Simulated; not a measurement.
# The valence band of BaHoFe2O5 as photoemission sees it, part 2 of 3

What would valence photoemission of BaHoFe2O5 look like, and what sets its shape?

DFT, PBE, plane-wave PAW, default files, scalar-relativistic (the session's first sound run).

So far: The starting structure; Self-consistent run, DOS and bands.

In doubt: warnings of the run leave room for a lower electronic state (step 2), so energies may not be the lowest and differences between runs may mislead; a part-filled 4f shell, where there is one, can sit in one of many states, so energies may not be the lowest and differences between runs may mislead.

## 2. Self-consistent run, DOS and bands (continued)

How the area divides among the shells (%):

| shell | 21.2 eV | 40.8 eV | 60 eV | 1486.7 eV | 9251.7 eV |
| --- | --- | --- | --- | --- | --- |
| Ho 5p | 0.0 | 13.0 | 4.2 | 15.4 | 45.0 |
| Ho 5d | 3.2 | 1.1 | 0.6 | 1.2 | 0.8 |
| Ho 4f | 2.6 | 4.1 | 7.9 | 46.0 | 3.3 |
| Ba 5s | 0.0 | 0.1 | 0.3 | 4.1 | 15.9 |
| Ba 5p | 0.0 | 4.0 | 1.1 | 11.9 | 23.6 |
| Fe 3d | 6.4 | 13.5 | 23.0 | 5.2 | 0.3 |
| O 2s | 0.0 | 6.5 | 10.2 | 14.0 | 9.0 |
| O 2p | 87.6 | 57.6 | 52.5 | 1.4 | 0.1 |

At the Fermi level the DOS is 7.46 states/eV a cell, and on the broadened curves Fe 3d holds 71 % of the total there.

## 3. With spin–orbit coupling

This step: DFT, PBE, plane-wave PAW, default files, with spin-orbit coupling.

Spin–orbit coupling splits and shifts levels of heavy atoms, so the bands are solved again with spinors.

input.yaml

```yaml
crystal:
  lattice:
    - [3.925658, 0.0, 0.0]
    - [0.0, 3.925658, 0.0]
    - [0.0, 0.0, 7.56186]
  atoms:
    - { symbol: Ho, position: [0.0, 0.0, 0.5], spin: 4.0, spin_axis: [0, 0, 1] }
    - { symbol: Ba, position: [0.0, 0.0, 0.0] }
    - { symbol: Fe, position: [0.5, 0.5, 0.73579], spin: 3.0, spin_axis: [0, 0, 1] }
    - { symbol: Fe, position: [0.5, 0.5, 0.26421], spin: 3.0, spin_axis: [0, 0, 1] }
    - { symbol: O, position: [0.0, 0.5, 0.6857] }
    - { symbol: O, position: [0.0, 0.5, 0.3143] }
    - { symbol: O, position: [0.5, 0.0, 0.6857] }
    - { symbol: O, position: [0.5, 0.0, 0.3143] }
    - { symbol: O, position: [0.5, 0.5, 0.0] }
magnetization:
  noncollinear: true
  spin_orbit: true
kpoints:
  mp_grid: { grid: [6, 6, 4] }
  band_path:
    path:
      - [[0.0, 0.0, 0.0], [0.0, 0.5, 0.0], [0.5, 0.5, 0.0], [0.0, 0.0, 0.0], [0.0, 0.0, 0.5], [0.0, 0.5, 0.5], [0.5, 0.5, 0.5], [0.0, 0.0, 0.5]]
      - [[0.0, 0.5, 0.0], [0.0, 0.5, 0.5]]
      - [[0.5, 0.5, 0.0], [0.5, 0.5, 0.5]]
    npoints: 10
scf:
  occupations: { method: fermi_dirac, width: 0.02 }
  n_extra_bands: 44
hamiltonian:
  xc: pbe
  pseudopotentials: { kind: paw_fr }
output:
  forces: true
  stress: true
  dos:
    projected: true
    de: 0.05
    e_range: [-30, 12]
    nscf_kmesh: { grid: [10, 10, 6] }
    method: { smearing: { sigma: 0.08, scheme: gaussian } }
  fatbands: true
```

The run is started by

```
dft run input.yaml --threads 4 --pin off --max-ram 8192MiB --backend cpu --events-out ev --progress --plain --runs-dir out
```

Run time: 18 min. Hardware: 4 threads of Arm Neoverse V1, shared host; peak memory 2.7 GiB.

This step gave:

```
free energy             : -29091.9760 eV
energy at zero smearing : -29091.9718 eV
smearing term TS        : 0.008297 eV
Fermi energy            : 12.95 eV
magnetization           : 11.75 μB
absolute magnetization  : 11.89 μB
symmetry operations     : 4
pressure                : -0.2533 GPa
DOS at the Fermi level  : 7.431 states/eV/cell
```

Electronic bands along the path, in eV, zero at the Fermi level; # counts the bands kept:

| point | #52 | #53 | #54 | #55 | #56 | #57 | #58 | #59 |
| --- | --- | --- | --- | --- | --- | --- | --- | --- |
| Γ | -0.88 | -0.81 | -0.58 | -0.49 | -0.29 | -0.02 | 0.05 | 0.29 |
| halfway | -0.92 | -0.86 | -0.37 | -0.03 | 0.02 | 0.09 | 0.10 | 0.18 |
| X | -0.90 | -0.89 | -0.40 | -0.15 | 0.12 | 0.25 | 0.31 | 0.51 |
| halfway | -0.68 | -0.40 | 0.10 | 0.17 | 0.18 | 0.26 | 0.32 | 0.40 |
| M | -0.85 | -0.85 | 0.17 | 0.32 | 0.42 | 0.54 | 0.60 | 0.79 |
| halfway | -0.50 | -0.24 | -0.21 | -0.12 | 0.07 | 0.11 | 0.16 | 0.31 |
| Γ | -0.88 | -0.81 | -0.58 | -0.49 | -0.29 | -0.02 | 0.05 | 0.29 |
| halfway | -0.89 | -0.82 | -0.73 | -0.47 | -0.30 | -0.03 | 0.04 | 0.29 |
| Z | -0.91 | -0.89 | -0.82 | -0.45 | -0.32 | -0.04 | 0.04 | 0.29 |
| halfway | -0.91 | -0.86 | -0.81 | -0.16 | 0.02 | 0.10 | 0.17 | 0.34 |
| R | -0.98 | -0.89 | -0.88 | 0.06 | 0.09 | 0.32 | 0.34 | 0.39 |
| halfway | -0.89 | -0.26 | 0.09 | 0.09 | 0.28 | 0.31 | 0.34 | 0.48 |
| A | -0.89 | -0.38 | 0.08 | 0.30 | 0.35 | 0.50 | 0.69 | 0.74 |
| halfway | -0.87 | -0.33 | -0.22 | -0.07 | -0.01 | 0.12 | 0.28 | 0.44 |
| Z | -0.91 | -0.89 | -0.82 | -0.45 | -0.32 | -0.04 | 0.04 | 0.29 |
| jump to X | -0.90 | -0.89 | -0.40 | -0.15 | 0.12 | 0.25 | 0.31 | 0.51 |
| halfway | -0.89 | -0.89 | -0.62 | -0.02 | 0.09 | 0.27 | 0.32 | 0.47 |
| R | -0.98 | -0.89 | -0.88 | 0.06 | 0.09 | 0.32 | 0.34 | 0.39 |
| jump to M | -0.85 | -0.85 | 0.17 | 0.32 | 0.42 | 0.54 | 0.60 | 0.79 |
| halfway | -0.87 | -0.66 | 0.13 | 0.31 | 0.38 | 0.53 | 0.65 | 0.79 |
| A | -0.89 | -0.38 | 0.08 | 0.30 | 0.35 | 0.50 | 0.69 | 0.74 |

Of the projections kept (Ho s, Ho d, Ho f, Ba s, Ba p, Fe s, Fe d, O s, O p, not projected), the largest for each band there; the rest of the weight can lie on other orbitals:

| point | #52 | #53 | #54 | #55 | #56 | #57 | #58 | #59 |
| --- | --- | --- | --- | --- | --- | --- | --- | --- |
| Γ | Ho f 0.93 | Ho f 0.96 | O p 0.54 | Fe d 0.95 | Fe d 0.87 | Fe d 0.87 | Fe d 0.87 | Ho f 0.95 |
| X | Ho f 0.96 | Ho f 0.93 | O p 0.51 | Fe d 0.44 | Fe d 0.90 | Ho f 0.76 | Ho f 0.84 | Ho f 0.65 |
| M | Fe d 0.72 | Ho f 0.94 | Ho f 0.92 | Ho f 0.97 | Ho f 0.90 | Fe d 0.81 | Fe d 0.81 | Ho f 0.87 |
| Γ | Ho f 0.93 | Ho f 0.96 | O p 0.54 | Fe d 0.95 | Fe d 0.87 | Fe d 0.87 | Fe d 0.87 | Ho f 0.95 |
| Z | Fe d 0.50 | Ho f 0.94 | Ho f 0.97 | Fe d 0.95 | Fe d 0.86 | Fe d 0.85 | Fe d 0.85 | Ho f 0.96 |
| R | Ho f 0.97 | Ho f 0.95 | Ho f 0.97 | Fe d 0.88 | Ho f 0.85 | Ho f 0.75 | Ho f 0.95 | Fe d 0.88 |

This run's widths, added to any smearing of the DOS itself: Gaussian 0.15 eV, Lorentzian 0.05 eV plus 0.03 an eV of depth. The intensity by binding energy, zero at the Fermi level; values in % of the maximum within 13 eV:

| binding energy (eV) | 21.2 eV | 100 eV | 150 eV | 1486.7 eV | 5414.7 eV |
| --- | --- | --- | --- | --- | --- |
| -1 | 0.458 | 0.701 | 0.540 | 0.306 | 0.292 |
| 0 | 9.39 | 33.7 | 26.0 | 8.09 | 4.23 |
| 1 | 22.6 | 75.7 | 79.7 | 77.8 | 38.3 |
| 2 | 40.2 | 54.4 | 37.4 | 10.9 | 6.04 |
| 3 | 74.3 | 82.3 | 60.8 | 33.7 | 17.7 |
| 4 | 57.7 | 64.3 | 48.4 | 28.6 | 15.1 |
| 5 | 97.0 | 81.8 | 47.6 | 7.23 | 6.25 |
| 6 | 61.2 | 59.0 | 35.4 | 4.81 | 5.32 |
| 7 | 14.7 | 11.5 | 6.60 | 1.39 | 2.62 |
| 8 | 1.65 | 1.47 | 0.904 | 0.384 | 1.02 |
| 9 | 0.645 | 0.704 | 0.462 | 0.376 | 1.32 |
| 10 | 0.378 | 0.520 | 0.362 | 0.592 | 2.50 |
| 11 | - | 0.656 | 0.516 | 2.10 | 9.86 |
| 12 | - | 3.34 | 2.91 | 19.1 | 92.2 |
| 13 | - | 0.724 | 0.588 | 2.55 | 12.0 |
| 14 | - | 1.78 | 1.58 | 9.54 | 45.7 |
| 15 | - | 0.792 | 0.608 | 1.22 | 5.10 |
| 16 | - | 1.39 | 1.05 | 1.21 | 4.14 |
| 17 | - | 4.99 | 3.77 | 3.54 | 10.4 |
| 18 | - | 35.1 | 26.6 | 22.6 | 58.8 |
| 19 | - | 13.9 | 10.5 | 9.38 | 25.7 |
| 20 | - | 2.61 | 1.91 | 3.36 | 15.6 |
| 21 | - | 3.57 | 2.31 | 12.3 | 73.6 |
| 22 | - | 2.52 | 1.62 | 9.47 | 57.1 |
| 23 | - | 0.637 | 0.437 | 1.77 | 10.3 |
| 24 | - | 0.397 | 0.280 | 1.11 | 6.53 |
| 25 | - | 0.431 | 0.297 | 1.73 | 10.8 |
| 26 | - | 1.32 | 0.809 | 8.37 | 53.6 |
| 27 | - | 2.51 | 2.11 | 10.5 | 70.8 |
| 28 | - | 0.757 | 0.643 | 2.83 | 18.9 |

Maxima picked by a test of local sharpness, so broad peaks and shoulders can be missing; peaks within 0.45 eV of a curve's cut are left out. Valence peaks, by row, the first 40 of 48 rows:

| photon energy (eV) | binding energy (eV) | height (% of the maximum within 13 eV) | main shell | its share (%) |
| --- | --- | --- | --- | --- |
| 21.2 | 5.9 | 62.65 | O 2p | 89.29 |
| 21.2 | 4.95 | 100 | O 2p | 91.32 |
| 21.2 | 4.2 | 64.14 | O 2p | 90.57 |
| 21.2 | 2.75 | 78.68 | O 2p | 88.29 |
| 21.2 | 0.9 | 26.1 | O 2p | 61.13 |
| 21.2 | 0.15 | 14.68 | O 2p | 54.36 |
| 100 | 21.35 | 4.037 | O 2s | 54.51 |
| 100 | 18.2 | 38.03 | O 2s | 93.08 |
| 100 | 6 | 59.65 | O 2p | 49.94 |
| 100 | 4.95 | 85.02 | O 2p | 58.11 |
| 100 | 4.1 | 64.94 | O 2p | 46.52 |
| 100 | 3.6 | 87.13 | Ho 4f | 42.77 |
| 100 | 3.15 | 81.66 | O 2p | 43.4 |
| 100 | 2.7 | 99.91 | O 2p | 37.24 |
| 100 | 2.5 | 100 | O 2p | 35.99 |
| 100 | 0.9 | 93.26 | Ho 4f | 72.65 |
| 100 | 0.1 | 49.55 | Fe 3d | 81.45 |
| 150 | 18.2 | 28.8 | O 2s | 93.72 |
| 150 | 6 | 35.8 | Fe 3d | 59.1 |
| 150 | 4.95 | 49.63 | Fe 3d | 49.33 |
| 150 | 3.6 | 75.27 | Ho 4f | 61.11 |
| 150 | 2.7 | 80.33 | Ho 4f | 52.98 |
| 150 | 0.9 | 100 | Ho 4f | 83.63 |
| 150 | 0.1 | 37.69 | Fe 3d | 78.75 |
| 1487 | 27.1 | 10.79 | Ba 5s | 71.78 |
| 1487 | 26.45 | 10.95 | Ho 5p | 78.63 |
| 1487 | 21.45 | 15.19 | Ho 5p | 90.49 |
| 1487 | 18.2 | 24.24 | O 2s | 83.48 |
| 1487 | 13.8 | 11.96 | Ba 5p | 95.2 |
| 1487 | 11.9 | 20.69 | Ba 5p | 96.98 |
| 1487 | 5.95 | 4.866 | Fe 3d | 48.17 |
| 1487 | 4.9 | 7.632 | Fe 3d | 36.24 |
| 1487 | 3.65 | 57.27 | Ho 4f | 94.86 |
| 1487 | 2.75 | 53.81 | Ho 4f | 92.99 |
| 1487 | 0.9 | 100 | Ho 4f | 98 |
| 1487 | 0.1 | 10.76 | Ho 4f | 63.98 |
| 5415 | 27.15 | 72.93 | Ba 5s | 76.45 |
| 5415 | 26.45 | 70.79 | Ho 5p | 78.06 |
| 5415 | 21.45 | 91.65 | Ho 5p | 96.29 |
| 5415 | 18.15 | 61.71 | O 2s | 65.31 |

Spectra as before, but with a recipe of its own (widths, and in some runs the light), which changes peak heights and what is resolved: Gaussian 0.15 eV, Lorentzian 0.05 eV plus 0.03 times the binding energy, linear light, analyser at 0°, Fermi edge at 300 K; some photon energies differ too.

The two runs compared:

| quantity | this run | base run | difference |
| --- | --- | --- | --- |
| DOS at the Fermi level (states/eV/cell) | 7.431 | 7.457 | -0.0260 |

## 4. Antiparallel moments

This step: DFT, PBE+U, plane-wave PAW, default files, scalar-relativistic.

The spectrum can hang on the magnetic order, so an antiparallel start is tried.

input.yaml

```yaml
crystal:
  lattice:
    - [3.925658, 0.0, 0.0]
    - [0.0, 3.925658, 0.0]
    - [0.0, 0.0, 7.56186]
  atoms:
    - { symbol: Ho, position: [0.0, 0.0, 0.5], spin: 4.0 }
    - { symbol: Ba, position: [0.0, 0.0, 0.0] }
    - { symbol: Fe, position: [0.5, 0.5, 0.73579], spin: -3.0 }
    - { symbol: Fe, position: [0.5, 0.5, 0.26421], spin: 3.0 }
    - { symbol: O, position: [0.0, 0.5, 0.6857] }
    - { symbol: O, position: [0.0, 0.5, 0.3143] }
    - { symbol: O, position: [0.5, 0.0, 0.6857] }
    - { symbol: O, position: [0.5, 0.0, 0.3143] }
    - { symbol: O, position: [0.5, 0.5, 0.0] }
magnetization:
  spin_polarized: true
kpoints:
  mp_grid: { grid: [6, 6, 4] }
  band_path:
    path:
      - [[0.0, 0.0, 0.0], [0.0, 0.5, 0.0], [0.5, 0.5, 0.0], [0.0, 0.0, 0.0], [0.0, 0.0, 0.5], [0.0, 0.5, 0.5], [0.5, 0.5, 0.5], [0.0, 0.0, 0.5]]
      - [[0.0, 0.5, 0.0], [0.0, 0.5, 0.5]]
      - [[0.5, 0.5, 0.0], [0.5, 0.5, 0.5]]
    npoints: 10
scf:
  occupations: { method: fermi_dirac, width: 0.02 }
  n_extra_bands: 22
hamiltonian:
  xc: pbe
  pseudopotentials: { kind: paw }
  hubbard: [{ species: Fe, l: d, u_eff: 5.3 }, { species: Ho, l: f, u_eff: 6 }]
output:
  forces: true
  stress: true
  dos:
    projected: true
    de: 0.05
    e_range: [-30, 12]
    nscf_kmesh: { grid: [10, 10, 6] }
  fatbands: true
```

Elapsed: 21 min, on 4 threads; peak memory 3.5 GiB; 82 min of CPU time.

Numbers from this step:

```yaml
free_energy: -29069.0889 eV
energy_at_zero_smearing: -29069.0885 eV
smearing_term_ts: 9.61e-4 eV
fermi_energy: 12.86 eV
magnetization: 5.000 μB
absolute_magnetization: 12.35 μB
symmetry_operations: 1
pressure: 5.105 GPa
share_of_occupied_states_in_no_projected_shell: 0.0086 of the occupied states in the window
dos_at_the_fermi_level: 0.9711 states/eV/cell
```

The electronic bands at the labelled points (eV, zero at the Fermi level; # counts the bands kept):

| point | up #27 | up #28 | up #29 | up #30 | down #24 | down #25 | down #26 | down #27 |
| --- | --- | --- | --- | --- | --- | --- | --- | --- |
| Γ | -2.13 | -2.12 | -0.97 | 1.88 | -1.73 | 0.55 | 1.02 | 1.67 |
| halfway | -2.34 | -2.12 | -1.10 | 2.67 | -1.47 | 0.56 | 1.50 | 1.58 |
| X | -2.54 | -2.35 | -0.97 | 3.11 | -1.78 | 0.58 | 1.86 | 1.87 |
| halfway | -2.22 | -1.28 | -0.96 | 2.51 | 0.01 | 0.27 | 1.80 | 1.96 |
| M | -1.57 | -0.83 | -0.34 | 1.98 | 0.01 | 0.95 | 1.94 | 2.02 |
| halfway | -2.19 | -1.49 | -1.05 | 2.56 | -0.28 | 0.36 | 1.58 | 1.73 |
| Γ | -2.13 | -2.12 | -0.97 | 1.88 | -1.73 | 0.55 | 1.02 | 1.67 |
| halfway | -2.29 | -2.15 | -0.97 | 2.16 | -1.72 | 0.51 | 1.02 | 1.66 |
| Z | -2.26 | -2.20 | -0.96 | 2.47 | -1.70 | 0.46 | 1.02 | 1.65 |
| halfway | -2.38 | -2.21 | -1.15 | 2.76 | -1.43 | 0.28 | 1.50 | 1.58 |
| R | -2.46 | -2.27 | -1.03 | 3.00 | -1.70 | 0.18 | 1.86 | 1.87 |
| halfway | -2.22 | -1.30 | -0.99 | 2.27 | -0.43 | 0.06 | 1.78 | 1.96 |
| A | -1.58 | -0.85 | -0.34 | 1.80 | -0.80 | 0.95 | 1.94 | 2.03 |
| halfway | -2.16 | -1.64 | -1.05 | 2.39 | -0.32 | -0.12 | 1.56 | 1.72 |
| Z | -2.26 | -2.20 | -0.96 | 2.47 | -1.70 | 0.46 | 1.02 | 1.65 |
| jump to X | -2.54 | -2.35 | -0.97 | 3.11 | -1.78 | 0.58 | 1.86 | 1.87 |
| halfway | -2.39 | -2.39 | -1.00 | 3.05 | -1.75 | 0.39 | 1.86 | 1.87 |
| R | -2.46 | -2.27 | -1.03 | 3.00 | -1.70 | 0.18 | 1.86 | 1.87 |
| jump to M | -1.57 | -0.83 | -0.34 | 1.98 | 0.01 | 0.95 | 1.94 | 2.02 |
| halfway | -1.57 | -0.84 | -0.34 | 1.88 | -0.39 | 0.95 | 1.94 | 2.02 |
| A | -1.58 | -0.85 | -0.34 | 1.80 | -0.80 | 0.95 | 1.94 | 2.03 |

Of the projections kept (Ho s, Ho d, Ho f, Ba s, Ba p, Fe s, Fe d, O s, O p, not projected), the largest for each band there; the rest of the weight can lie on other orbitals:

| point | up #27 | up #28 | up #29 | up #30 | down #24 | down #25 | down #26 | down #27 |
| --- | --- | --- | --- | --- | --- | --- | --- | --- |
| Γ | O p 0.84 | O p 0.94 | O p 0.51 | Fe s 0.23 | O p 0.78 | Fe d 0.54 | Fe d 0.94 | Fe d 0.86 |
| X | O p 0.85 | O p 0.80 | Fe d 0.57 | Fe d 0.66 | O p 0.49 | Fe d 0.55 | Fe d 0.73 | Fe d 0.85 |
| M | O p 0.97 | Fe d 0.57 | O p 0.83 | Ho d 0.48 | Fe d 0.55 | O p 0.74 | Fe d 0.52 | Ho f 0.49 |
| Γ | O p 0.84 | O p 0.94 | O p 0.51 | Fe s 0.23 | O p 0.78 | Fe d 0.54 | Fe d 0.94 | Fe d 0.86 |
| Z | O p 0.95 | O p 0.95 | O p 0.51 | Fe d 0.54 | O p 0.79 | Fe d 0.65 | Fe d 0.94 | Fe d 0.86 |
| R | O p 0.78 | O p 0.92 | Fe d 0.59 | Fe d 0.65 | O p 0.45 | Fe d 0.58 | Fe d 0.86 | Fe d 0.71 |

Side by side:

| quantity | this run | base run | difference |
| --- | --- | --- | --- |
| DOS at the Fermi level (states/eV/cell) | 0.9711 | 7.457 | -6.49 |

Of the bands kept, 2 cross the Fermi level on this path, both spins counted.

(Part 2 of 3 ends here.)

[Logs are printed without paths, hosts, clocks, repeated set-up lines and the standing remarks that a program may print on its own settings, such as how far it seeks lower states.]

[Hosts, paths, dates, database ids (printed as entryN), source tags and the programs' standing remarks are cut or masked in the printed files.]

[Maps of the electrostatic potential energy from the program leave out the sawtooth potential of an applied field or a dipole correction, so their vacuum need not be flat; work functions include it.]

[Peak lists hold at most the 14 tallest peaks of each spectrum; further lines can be left out.]
